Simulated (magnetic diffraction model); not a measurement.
**Tb3Al4Cd11 below its ordering temperature**

Space group P6/mmm (no. 191), a = 6.2080 Å, c = 12.1680 Å.

```
site  atom    x    y       z
  2e    Tb    0    0  0.3394
  1a    Tb    0    0       0
  6i    Cd    0  1/2  0.2033
  3g    Cd    0  1/2     1/2
  2c    Cd  1/3  2/3       0
  4h    Al  2/3  1/3  0.3513
```

The compound is invented for this exercise: a known structure type with other elements, its cell scaled to their sizes and not relaxed.

Only Tb is taken to order (form factors of Tb3+); orders and moment sizes are assumed, and not adapted to the symmetry. Radiation: neutrons of λ = 2.36 Å (absorption by Cd left out), 3° to 75°; isotropic B of 0.18 Å² (Tb), 0.2 Å² (Cd) and 0.32 Å² (Al). The intensities are simulated: I ∝ L Σ (|F_N|² + |F_M⊥|²) for unpolarised neutrons, with F_M = 2.695 fm/μB × Σ f(s) S exp(2πi Q·r) exp(−B s²) at Q = H ± k (one set where k and −k are equivalent), only the part normal to Q counting and L = 1/(sin²θ cos θ). For collinear order S is the moment m, which repeats by lattice and centring translations R with the sign exp(−2πi k·R). Form factors are spin-only for 3d ions and dipole or tabulated for f ions, scattering lengths are Sears's of 1992, and absorption is left out. A label names one of the reflections at its angle. The strongest nuclear line in the range is 100, and lines under 0.2 are left out.

Above the ordering temperature:

| 2θ (°) | index | I |
| --- | --- | --- |
| 11.13 | (0 0 1) | 2.9 |
| 22.37 | (0 0 2) | 0.3 |
| 25.36 | (1 0 0) | 1.2 |
| 33.83 | (0 0 3) | 0.8 |
| 42.74 | (1 0 3) | 26.7 |
| 44.69 | (1 1 0) | 22.4 |
| 45.65 | (0 0 4) | 3.7 |
| 46.20 | (1 1 1) | 0.4 |
| 50.53 | (1 1 2) | 3.7 |
| 52.08 | (2 0 0) | 52.5 |
| 52.94 | (1 0 4) | 3.2 |
| 53.43 | (2 0 1) | 1.9 |
| 57.20 | (1 1 3) | 100.0 |
| 57.36 | (2 0 2) | 4.1 |
| 58.01 | (0 0 5) | 3.7 |
| 63.55 | (2 0 3) | 18.2 |
| 64.31 | (1 0 5) | 1.4 |
| 65.79 | (1 1 4) | 3.6 |
| 71.00 | (2 1 0) | 0.4 |
| 71.16 | (0 0 6) | 14.4 |
| 71.72 | (2 0 4) | 13.6 |

Below it (cell unchanged):

```tsv
2θ (°)	I
11.13	82.9
22.37	21.4
25.36	6.9
27.77	42.7
33.83	2.9
34.06	37.6
42.74	33.1
44.69	24.0
45.65	7.4
46.20	13.3
50.53	16.8
52.08	53.7
52.94	17.1
53.43	11.0
57.20	102.8
57.36	13.6
58.01	6.6
63.55	20.2
64.31	13.7
65.79	10.9
71.00	1.6
71.16	14.9
71.72	19.2
72.14	9.0
```

**Question.** Find the propagation vector, then choose among these models:
A. collinear moments along [100], 5.1 μB on Tb; signs + at (0, 0, 0.3394), + at (0, 0, 0.6606), + at (0, 0, 0)
B. collinear moments along [100], 5.1 μB on Tb; signs + at (0, 0, 0.3394), − at (0, 0, 0.6606), − at (0, 0, 0)
C. collinear moments along [120], 5.1 μB on Tb; signs + at (0, 0, 0.3394), + at (0, 0, 0.6606), + at (0, 0, 0)
D. collinear moments along [120], 5.1 μB on Tb; signs + at (0, 0, 0.3394), − at (0, 0, 0.6606), − at (0, 0, 0)

No line moves, and magnetic intensity falls on nuclear lines such as the one at 11.13°; new lines at (2 1 1) have whole indices that obey the lattice centring, at places with no nuclear intensity to speak of, so the magnetic cell equals the chemical primitive cell: k = 0.

Magnetic intensity, observed (below minus above) and for each model:

| 2θ (°) | index | observed | A | B | C | D |
| --- | --- | --- | --- | --- | --- | --- |
| 11.13 | (0 0 1) | 80.0 | 0.1 | 80.0 | 0.1 | 80.0 |
| 22.37 | (0 0 2) | 21.1 | 0.1 | 21.1 | 0.1 | 21.1 |
| 25.36 | (1 0 0) | 5.7 | 51.7 | 5.7 | 51.7 | 5.7 |
| 27.77 | (1 0 1) | 42.6 | <0.2 | 42.6 | <0.2 | 42.6 |
| 33.83 | (0 0 3) | 2.2 | 18.5 | 2.2 | 18.5 | 2.2 |
| 34.06 | (1 0 2) | 37.5 | 0.2 | 37.5 | 0.2 | 37.5 |
| 42.74 | (1 0 3) | 6.4 | 54.4 | 6.4 | 54.4 | 6.4 |
| 57.20 | (1 1 3) | 2.8 | 23.6 | 2.8 | 23.6 | 2.8 |

Models B and D match alike on every line, so these data can't choose among them (such ties are often domains of one structure).

The structure used: k = (0 0 0), collinear moments along [120], 5.1 μB on Tb; signs + at (0, 0, 0.3394), − at (0, 0, 0.6606), − at (0, 0, 0).

[Logs are printed without paths, hosts, clocks, repeated set-up lines and the standing remarks that a program may print on its own settings, such as how far it seeks lower states.]
